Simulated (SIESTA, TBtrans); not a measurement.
**9 atomic layers of ZnSe(001), Se-terminated, between Ag(100) leads (relaxed at zero bias, lead layers held): electron transport**

A study of how the conductance of 9 atomic layers of ZnSe(001), Se-terminated, between Ag(100) leads (relaxed at zero bias, lead layers held) changes with the level of theory. The current runs along the third cell vector; the first and last atoms are layers of the leads.

Main program and level: SIESTA 5.4.2 and TBtrans 5.4.2; PBE, numerical atomic orbitals (DZP), PseudoDojo norm-conserving files converted to PSML; other levels are named step by step, in the first sound run; inputs show where later runs differ.

This is a report of a sequence of runs, with most program output left out.

## (1) Starting point

The cell holds 35 atoms: 26 Ag, 5 Se and 4 Zn. Cell: a = 4.150 Å, b = 4.150 Å, c = 39.696 Å, α = 90.0°, β = 90.0°, γ = 90.0°. Regions: left electrode layer, 8 atoms (8 Ag); scattering region, 19 atoms (10 Ag, 5 Se and 4 Zn); right electrode layer, 8 atoms (8 Ag). The structure's axis is c.

## (2) Relaxing the channel

The cell was put together by a script, and a conductance hangs on how the channel binds, so the channel relaxes first, in a cell of fixed length. The input lists the atoms that are held; the electrode layers are among them, since they must match the electrode run.

File RELAX.fdf:

```
SystemLabel RELAX
NumberOfAtoms 35
NumberOfSpecies 3
%block ChemicalSpeciesLabel
  1 47 Ag
  2 34 Se
  3 30 Zn
%endblock ChemicalSpeciesLabel
LatticeConstant 1.0 Ang
%block LatticeVectors
  4.150000 0.000000 0.000000
  0.000000 4.150000 0.000000
  0.000000 0.000000 39.695937
%endblock LatticeVectors
AtomicCoordinatesFormat Ang
%block AtomicCoordinatesAndAtomicSpecies
  0.000000 0.000000 1.037500 1
  2.075000 2.075000 1.037500 1
  2.075000 0.000000 3.112500 1
  0.000000 2.075000 3.112500 1
  0.000000 0.000000 5.187500 1
  2.075000 2.075000 5.187500 1
  2.075000 0.000000 7.262500 1
  0.000000 2.075000 7.262500 1
  0.000000 0.000000 9.337500 1
  2.075000 2.075000 9.337500 1
  2.075000 0.000000 11.412500 1
  0.000000 2.075000 11.412500 1
  0.000000 0.000000 13.186556 2
  2.075000 0.000000 14.592534 3
  2.075000 2.075000 15.998512 2
  0.000000 2.075000 17.404490 3
  0.000000 0.000000 18.810468 2
  2.075000 0.000000 20.216447 3
  2.075000 2.075000 21.622425 2
  0.000000 2.075000 23.028403 3
  0.000000 0.000000 24.434381 2
  2.075000 0.000000 26.208437 1
  0.000000 2.075000 26.208437 1
  0.000000 0.000000 28.283437 1
  2.075000 2.075000 28.283437 1
  2.075000 0.000000 30.358437 1
  0.000000 2.075000 30.358437 1
  0.000000 0.000000 32.433437 1
  2.075000 2.075000 32.433437 1
  2.075000 0.000000 34.508437 1
  0.000000 2.075000 34.508437 1
  0.000000 0.000000 36.583437 1
  2.075000 2.075000 36.583437 1
  2.075000 0.000000 38.658437 1
  0.000000 2.075000 38.658437 1
%endblock AtomicCoordinatesAndAtomicSpecies
XC.Functional GGA
XC.Authors PBE
PAO.BasisSize DZP
PAO.EnergyShift 0.01 Ry
PAO.SplitNorm 0.15
Mesh.Cutoff 200 Ry
ElectronicTemperature 1200 K
Spin non-polarized
MaxSCFIterations 100
SCF.MustConverge false
SCF.DM.Tolerance 0.001
SCF.H.Tolerance 0.01 eV
SCF.Mixer.Method Pulay
SCF.Mixer.Weight 0.1
SCF.Mixer.History 8
WriteMullikenPop 1
%block kgrid.MonkhorstPack
  3 0 0 0.0
  0 3 0 0.0
  0 0 1 0.0
%endblock kgrid.MonkhorstPack
MD.TypeOfRun Broyden
MD.Steps 14
MD.MaxForceTol 0.1 eV/Ang
MD.MaxDispl 0.15 Ang
Geometry.Must.Converge false
WriteForces true
WriteMDXmol true
%block Geometry.Constraints
  atom [1 -- 8]
  atom [28 -- 35]
%endblock Geometry.Constraints
```

Command:

```console
> OMP_NUM_THREADS=1 mpirun -n 4 siesta RELAX.fdf > relax.out
```

Run time: 3.4 min. Hardware: 4 MPI ranks of Arm Neoverse V1, shared host; peak memory 0.99 GiB.

Relaxation path:

```csv
step,energy less that of the first step (eV)
1,0.0000
2,-0.0300
3,-0.1023
4,-0.1116
```

The atoms that moved most (Å):

| atom | dx | dy | dz | length |
| --- | --- | --- | --- | --- |
| Ag23 | 0.000 | 0.000 | 0.115 | 0.115 |
| Ag11 | 0.000 | 0.000 | -0.114 | 0.114 |
| Zn20 | 0.000 | 0.000 | -0.062 | 0.062 |
| Zn14 | 0.000 | 0.000 | 0.061 | 0.061 |
| Se21 | 0.000 | 0.000 | -0.061 | 0.061 |
| Se13 | 0.000 | 0.000 | 0.058 | 0.058 |
| Ag24 | 0.000 | 0.000 | 0.029 | 0.029 |
| Ag25 | 0.000 | 0.000 | 0.027 | 0.027 |

Final coordinates:

```xyz
35
Lattice="4.1500 0.0000 0.0000 0.0000 4.1500 0.0000 0.0000 0.0000 39.6959" Properties=species:S:1:pos:R:3 pbc="T T T"
Ag    0.0000    0.0000    1.0375
Ag    2.0750    2.0750    1.0375
Ag    2.0750    0.0000    3.1125
Ag    0.0000    2.0750    3.1125
Ag    0.0000    0.0000    5.1875
Ag    2.0750    2.0750    5.1875
Ag    2.0750    0.0000    7.2625
Ag    0.0000    2.0750    7.2625
Ag    0.0000    0.0000    9.3124
Ag    2.0750    2.0750    9.3143
Ag    2.0750    0.0000   11.2988
Ag    0.0000    2.0750   11.4327
Se    0.0000    0.0000   13.2441
Zn    2.0750    0.0000   14.6540
Se    2.0750    2.0750   16.0223
Zn    0.0000    2.0750   17.4078
Se    0.0000    0.0000   18.8104
Zn    2.0750    0.0000   20.2121
Se    2.0750    2.0750   21.5980
Zn    0.0000    2.0750   22.9662
Se    0.0000    0.0000   24.3730
Ag    2.0750    0.0000   26.1884
Ag    0.0000    2.0750   26.3235
Ag    0.0000    0.0000   28.3120
Ag    2.0750    2.0750   28.3100
Ag    2.0750    0.0000   30.3657
Ag    0.0000    2.0750   30.3677
Ag    0.0000    0.0000   32.4334
Ag    2.0750    2.0750   32.4334
Ag    2.0750    0.0000   34.5084
Ag    0.0000    2.0750   34.5084
Ag    0.0000    0.0000   36.5834
Ag    2.0750    2.0750   36.5834
Ag    2.0750    0.0000   38.6584
Ag    0.0000    2.0750   38.6584
```

Numbers from this step:

```
free energy                            : -148880.6016 eV
Fermi energy                           : -2.216 eV
orbitals                               : 660
largest force component on a free atom : 0.09172 eV/Å
geometry steps                         : 5
```

The path lists 4 of the run's 5 geometries; the energy of the last one is missing from the table. From the first geometry to the last the energy changes by -0.132 eV.

## (3) Bulk run of the lead

This step: PBE, numerical atomic orbitals (DZP), PseudoDojo norm-conserving files converted to PSML; periodic bulk run (SIESTA 5.4.2).

System of this step: principal layer of the lead. The cell holds 8 atoms: 8 Ag. Its edges and angles: a = 4.150 Å, b = 4.150 Å, c = 8.300 Å, α = 90.0°, β = 90.0°, γ = 90.0°. The structure's axis is c.

First the electrode alone: a periodic run of one principal layer, saved for the self-energies. Its Fermi level is the reference for all that follows.

File ELEC.fdf:

```
SystemLabel ELEC
NumberOfAtoms 8
NumberOfSpecies 3
%block ChemicalSpeciesLabel
  1 47 Ag
  2 34 Se
  3 30 Zn
%endblock ChemicalSpeciesLabel
LatticeConstant 1.0 Ang
%block LatticeVectors
  4.150000 0.000000 0.000000
  0.000000 4.150000 0.000000
  0.000000 0.000000 8.300000
%endblock LatticeVectors
AtomicCoordinatesFormat Ang
%block AtomicCoordinatesAndAtomicSpecies
  0.000000 0.000000 1.037500 1
  2.075000 2.075000 1.037500 1
  2.075000 0.000000 3.112500 1
  0.000000 2.075000 3.112500 1
  0.000000 0.000000 5.187500 1
  2.075000 2.075000 5.187500 1
  2.075000 0.000000 7.262500 1
  0.000000 2.075000 7.262500 1
%endblock AtomicCoordinatesAndAtomicSpecies
XC.Functional GGA
XC.Authors PBE
PAO.BasisSize DZP
PAO.EnergyShift 0.01 Ry
PAO.SplitNorm 0.15
Mesh.Cutoff 300 Ry
ElectronicTemperature 300 K
Spin non-polarized
MaxSCFIterations 200
SCF.MustConverge true
SCF.DM.Tolerance 0.0001
SCF.H.Tolerance 0.001 eV
SCF.Mixer.Method Pulay
SCF.Mixer.Weight 0.05
SCF.Mixer.History 10
WriteMullikenPop 1
%block kgrid.MonkhorstPack
  6 0 0 0.0
  0 6 0 0.0
  0 0 12 0.0
%endblock kgrid.MonkhorstPack
Diag.ParallelOverK true
TS.HS.Save true
TS.DE.Save true
```

Command:

```console
> OMP_NUM_THREADS=1 mpirun -n 4 siesta ELEC.fdf > periodic.lead.out
```

Wall time 26 s (4 MPI ranks); peak memory 0.83 GiB.

Numbers from this step:

```yaml
free_energy: -33737.1020 eV
fermi_energy: -2.106 eV
orbitals: 152
largest_coupling_past_the_next_principal_layer: 0 eV
```

SIESTA lists orbital radii in bohr. The longest on the lead's atoms, 6.90 bohr, is 3.65 Å, so two such orbitals overlap up to 7.30 Å; the nearest atoms of layers two apart are 10.58 Å apart. The projectors of the pseudopotentials let the Hamiltonian reach a little farther than the overlap.

The open system couples each principal layer to its neighbours alone. The stored Hamiltonian has no element past the next layer.

## (4) Self-consistent junction, 0 V, case PBE, DZP, periodic

This step: PBE, numerical atomic orbitals (DZP), PseudoDojo norm-conserving files converted to PSML; periodic run of the junction (SIESTA 5.4.2).

System of this step: 9 atomic layers of ZnSe(001), Se-terminated, between Ag(100) leads as built, then relaxed. The cell holds 35 atoms: 26 Ag, 5 Se and 4 Zn. Cell: a = 4.150 Å, b = 4.150 Å, c = 39.696 Å, α = 90.0°, β = 90.0°, γ = 90.0°. Regions: left electrode layer, 8 atoms (8 Ag); scattering region, 19 atoms (10 Ag, 5 Se and 4 Zn); right electrode layer, 8 atoms (8 Ag). The structure's axis is c.

The junction runs as a periodic cell, and its Hamiltonian is saved for the transmission.

File DEV.fdf:

```
SystemLabel DEV
NumberOfAtoms 35
NumberOfSpecies 3
%block ChemicalSpeciesLabel
  1 47 Ag
  2 34 Se
  3 30 Zn
%endblock ChemicalSpeciesLabel
LatticeConstant 1.0 Ang
%block LatticeVectors
  4.150000 0.000000 0.000000
  0.000000 4.150000 0.000000
  0.000000 0.000000 39.695937
%endblock LatticeVectors
AtomicCoordinatesFormat Ang
%block AtomicCoordinatesAndAtomicSpecies
  0.000000 0.000000 1.037500 1
  2.075000 2.075000 1.037500 1
  2.075000 0.000000 3.112500 1
  0.000000 2.075000 3.112500 1
  0.000000 0.000000 5.187500 1
  2.075000 2.075000 5.187500 1
  2.075000 0.000000 7.262500 1
  0.000000 2.075000 7.262500 1
  0.000000 0.000000 9.312371 1
  2.075000 2.075000 9.314347 1
  2.075000 0.000000 11.298836 1
  0.000000 2.075000 11.432739 1
  0.000000 0.000000 13.244083 2
  2.075000 -0.000000 14.653998 3
  2.075000 2.075000 16.022262 2
  -0.000000 2.075000 17.407752 3
  -0.000000 0.000000 18.810355 2
  2.075000 -0.000000 20.212104 3
  2.075000 2.075000 21.598048 2
  0.000000 2.075000 22.966167 3
  0.000000 0.000000 24.373030 2
  2.075000 -0.000000 26.188417 1
  -0.000000 2.075000 26.323519 1
  -0.000000 -0.000000 28.312001 1
  2.075000 2.075000 28.310029 1
  2.075000 -0.000000 30.365683 1
  -0.000000 2.075000 30.367743 1
  0.000000 0.000000 32.433437 1
  2.075000 2.075000 32.433437 1
  2.075000 0.000000 34.508437 1
  0.000000 2.075000 34.508437 1
  0.000000 0.000000 36.583437 1
  2.075000 2.075000 36.583437 1
  2.075000 0.000000 38.658437 1
  0.000000 2.075000 38.658437 1
%endblock AtomicCoordinatesAndAtomicSpecies
XC.Functional GGA
XC.Authors PBE
PAO.BasisSize DZP
PAO.EnergyShift 0.01 Ry
PAO.SplitNorm 0.15
Mesh.Cutoff 300 Ry
ElectronicTemperature 300 K
Spin non-polarized
MaxSCFIterations 200
SCF.MustConverge true
SCF.DM.Tolerance 0.0001
SCF.H.Tolerance 0.001 eV
SCF.Mixer.Method Pulay
SCF.Mixer.Weight 0.05
SCF.Mixer.History 10
WriteMullikenPop 1
%block kgrid.MonkhorstPack
  6 0 0 0.0
  0 6 0 0.0
  0 0 2 0.0
%endblock kgrid.MonkhorstPack
%block TS.Elecs
  Left
  Right
%endblock TS.Elecs
%block TS.Elec.Left
  HS ELEC.TSHS
  DM-init bulk
  chemical-potential Left
  semi-inf-direction -A3
  electrode-position 1
  bulk true
  Eta 0.0001 eV
  Out-of-core true
  tbt.Out-of-core false
%endblock TS.Elec.Left
%block TS.Elec.Right
  HS ELEC.TSHS
  DM-init bulk
  chemical-potential Right
  semi-inf-direction +A3
  electrode-position end -1
  bulk true
  Eta 0.0001 eV
  Out-of-core true
  tbt.Out-of-core false
%endblock TS.Elec.Right
%block TS.ChemPots
  Left
  Right
%endblock TS.ChemPots
%block TS.ChemPot.Left
  mu V/2
  contour.eq
    begin
      C-Left
      T-Left
    end
%endblock TS.ChemPot.Left
%block TS.Contour.C-Left
  part circle
  from -150.0 eV + V/2 to -10 kT + V/2
  points 40
  method g-legendre
%endblock TS.Contour.C-Left
%block TS.Contour.T-Left
  part tail
  from prev to inf
  points 10
  method g-fermi
%endblock TS.Contour.T-Left
%block TS.ChemPot.Right
  mu -V/2
  contour.eq
    begin
      C-Right
      T-Right
    end
%endblock TS.ChemPot.Right
%block TS.Contour.C-Right
  part circle
  from -150.0 eV - V/2 to -10 kT - V/2
  points 40
  method g-legendre
%endblock TS.Contour.C-Right
%block TS.Contour.T-Right
  part tail
  from prev to inf
  points 10
  method g-fermi
%endblock TS.Contour.T-Right
TS.Elecs.Neglect.Principal true
TS.Contours.Eq.Pole 2.5 eV
%block TS.Contours.nEq
  neq
%endblock TS.Contours.nEq
%block TS.Contour.nEq.neq
  part line
  from -|V|/2 - 5 kT to |V|/2 + 5 kT
  delta 0.02 eV
  method mid-rule
%endblock TS.Contour.nEq.neq
Diag.ParallelOverK true
SaveElectrostaticPotential true
DM.UseSaveDM true
SolutionMethod diagon
TS.HS.Save true
```

Command:

```console
> OMP_NUM_THREADS=1 mpirun -n 4 siesta DEV.fdf > periodic.scf0.out
```

Run time: 7.2 min. Hardware: 4 MPI ranks; peak memory 1.4 GiB.

This step gave:

```
free energy  : -148881.9861 eV
Fermi energy : -2.248 eV
orbitals     : 660
lead step    : -0.01508 eV
```

This run is periodic; the leads' self-energies come in only at the next step. Counted from each run's Fermi level, the end layer's on-site energies lie 0.015 eV from those of the bulk electrode, a small step on average.

## (5) Transmission at zero bias, case PBE, DZP, periodic

This step: PBE, numerical atomic orbitals (DZP), PseudoDojo norm-conserving files converted to PSML; Hamiltonian of the periodic cell between leads' self-energies (TBtrans 5.4.2).

T(E) comes from the Green function of the saved Hamiltonian with both leads attached, energy by energy.

File TBT.fdf:

```
TS.Voltage 0 eV
TBT.HS DEV.TSHS
%block TBT.k
  12 0 0 0.0
  0 12 0 0.0
  0 0 1 0.0
%endblock TBT.k
%block TBT.Contour.line
  from -1.02 eV to 1.02 eV
  delta 0.04 eV
  method mid-rule
%endblock TBT.Contour.line
TBT.T.Bulk true
TBT.DOS.Gf true
TBT.T.Eig 0
TBT.Elecs.Eta 0.0001 eV
%include DEV.fdf
```

Command:

```console
> OMP_NUM_THREADS=1 mpirun -n 4 tbtrans TBT.fdf > periodic.tbt0.out
```

Elapsed: 6.2 min, on 4 MPI ranks; peak memory 0.23 GiB.

Numbers from this step:

```
transmission at the Fermi level : 0.004644
open channels of the lead       : 1.840
conductance                     : 0.004660 G₀
conductance per area            : 2.10e12 S/m²
```

One spin. Table of transmission by energy, zero at the Fermi level:

```
energy (eV)  transmission
     -1.000        0.0155
     -0.920        0.0224
     -0.840        0.0312
     -0.800        0.0161
     -0.760        0.0306
     -0.720       0.00889
     -0.640        0.0120
     -0.600       0.00800
     -0.520       0.00648
     -0.440       0.00577
     -0.320       0.00513
     -0.240       0.00487
     -0.160       0.00471
     -0.040       0.00463
      0.000       0.00464
      0.040       0.00468
      0.160       0.00493
      0.240       0.00531
      0.320       0.00580
      0.440       0.00692
      0.520       0.00800
      0.600       0.00945
      0.720        0.0126
      0.800        0.0156
      0.920        0.0221
      1.000        0.0281
```

At the mean Fermi level; k in fractions of b1, b2. Transmission by k, the first 40 of 74 rows:

```csv
k1,k2,weight,t
-0.4167,0,0.01389,0.01199
-0.3333,0,0.01389,0.01084
-0.25,0,0.01389,0.007063
-0.1667,0,0.01389,2.66e-4
-0.08333,0,0.01389,0.04231
0,0,0.006944,0.2136
0.5,0,0.006944,0.01196
-0.4167,0.08333,0.01389,0.00414
-0.3333,0.08333,0.01389,0.004009
-0.25,0.08333,0.01389,0.002848
-0.1667,0.08333,0.01389,6.47e-4
-0.08333,0.08333,0.01389,0.005879
0,0.08333,0.01389,0.04237
0.08333,0.08333,0.01389,0.005879
0.1667,0.08333,0.01389,6.47e-4
0.25,0.08333,0.01389,0.002848
0.3333,0.08333,0.01389,0.004009
0.4167,0.08333,0.01389,0.00414
0.5,0.08333,0.01389,0.00424
-0.4167,0.1667,0.01389,5.72e-5
-0.3333,0.1667,0.01389,1.44e-4
-0.25,0.1667,0.01389,1.78e-4
-0.1667,0.1667,0.01389,2.62e-4
-0.08333,0.1667,0.01389,6.51e-4
0,0.1667,0.01389,2.71e-4
0.08333,0.1667,0.01389,6.51e-4
0.1667,0.1667,0.01389,2.62e-4
0.25,0.1667,0.01389,1.78e-4
0.3333,0.1667,0.01389,1.44e-4
0.4167,0.1667,0.01389,5.72e-5
0.5,0.1667,0.01389,4.79e-5
-0.4167,0.25,0.01389,1.28e-4
-0.3333,0.25,0.01389,7.17e-5
-0.25,0.25,0.01389,1.48e-5
-0.1667,0.25,0.01389,1.77e-4
-0.08333,0.25,0.01389,0.002806
0,0.25,0.01389,0.006988
0.08333,0.25,0.01389,0.002806
0.1667,0.25,0.01389,1.77e-4
0.25,0.25,0.01389,1.48e-5
```

Mulliken DOS an atom, one spin over height of the atomic layer and energy from the Fermi level.

Ten even steps from '0' (0.00 states/eV) to '9' (1.14 states/eV), each cell a mean:
```
00000000000001
00000000000000
00000000000011
10000000000011
10000000000011
10000000000011
00000000000011
10000000000011
00000000000011
00000000000000
10000000000011
10000000000011
10000000000011
10000000000010
10000000000011
10000000000011
10000000000011
01200000002100
01200000003100
01300000109210
01200000002000
01300000003100
```
Columns: height of the atomic layer (Å) from 9.31 to 30.4 (not evenly spaced); rows upwards: energy from the Fermi level (eV) from -1 to 1.

One spin. Table of open channels of the lead by energy, zero at the Fermi level:

energy (eV), open channels of the lead and a bar from the least value:
```
   -1.000       1.53 
   -0.920       1.56 ##
   -0.880       1.56 ##
   -0.800       1.67 #########
   -0.720       1.67 #########
   -0.640       1.67 #########
   -0.600       1.67 #########
   -0.520       1.70 ###########
   -0.440       1.76 ###############
   -0.360       1.81 ###################
   -0.320       1.81 ###################
   -0.240       1.78 #################
   -0.160       1.84 #####################
   -0.120       1.84 #####################
   -0.040       1.84 #####################
    0.000       1.84 #####################
    0.040       1.84 #####################
    0.120       1.78 #################
    0.160       1.78 #################
    0.240       1.87 #######################
    0.320       1.92 ##########################
    0.360       1.98 ##############################
    0.440       1.87 #######################
    0.520       1.92 ##########################
    0.600       1.92 ##########################
    0.640       1.92 ##########################
    0.720       1.92 ##########################
    0.800       1.98 ##############################
    0.880       1.98 ##############################
    0.920       1.92 ##########################
    1.000       1.92 ##########################
```

One spin; device region. Table of density of states, device by energy, zero at the Fermi level; read off at these points:

```csv
energy (eV),"density of states, device (states/eV)"
-1.000,2.73
-0.920,1.80
-0.840,2.21
-0.800,1.61
-0.760,5.81
-0.720,1.59
-0.640,3.01
-0.600,1.44
-0.520,1.44
-0.440,1.57
-0.320,1.52
-0.240,1.38
-0.160,1.43
-0.040,1.40
0.000,1.39
0.040,1.37
0.160,1.29
0.240,1.35
0.320,1.50
0.440,1.30
0.520,1.41
0.600,1.41
0.720,1.38
0.800,1.37
0.920,1.36
1.000,1.39
```

The conductance is 0.00466 G0. By hand: With G0 = 2e²/h = 77.48 µS, G = 0.00466 × 77.48 µS = 0.361 µS, a resistance of 2.77 MΩ a cell. Per area that is a resistance of 0.477 Ω µm². The largest transmission lies at normal incidence, 0.21.

(Continued in part 2 of 2.)

[Logs are printed without paths, hosts, clocks, repeated set-up lines and the standing remarks that a program may print on its own settings, such as how far it seeks lower states.]

[Hosts, paths, dates, database ids (printed as entryN), source tags and the programs' standing remarks are cut or masked in the printed files.]
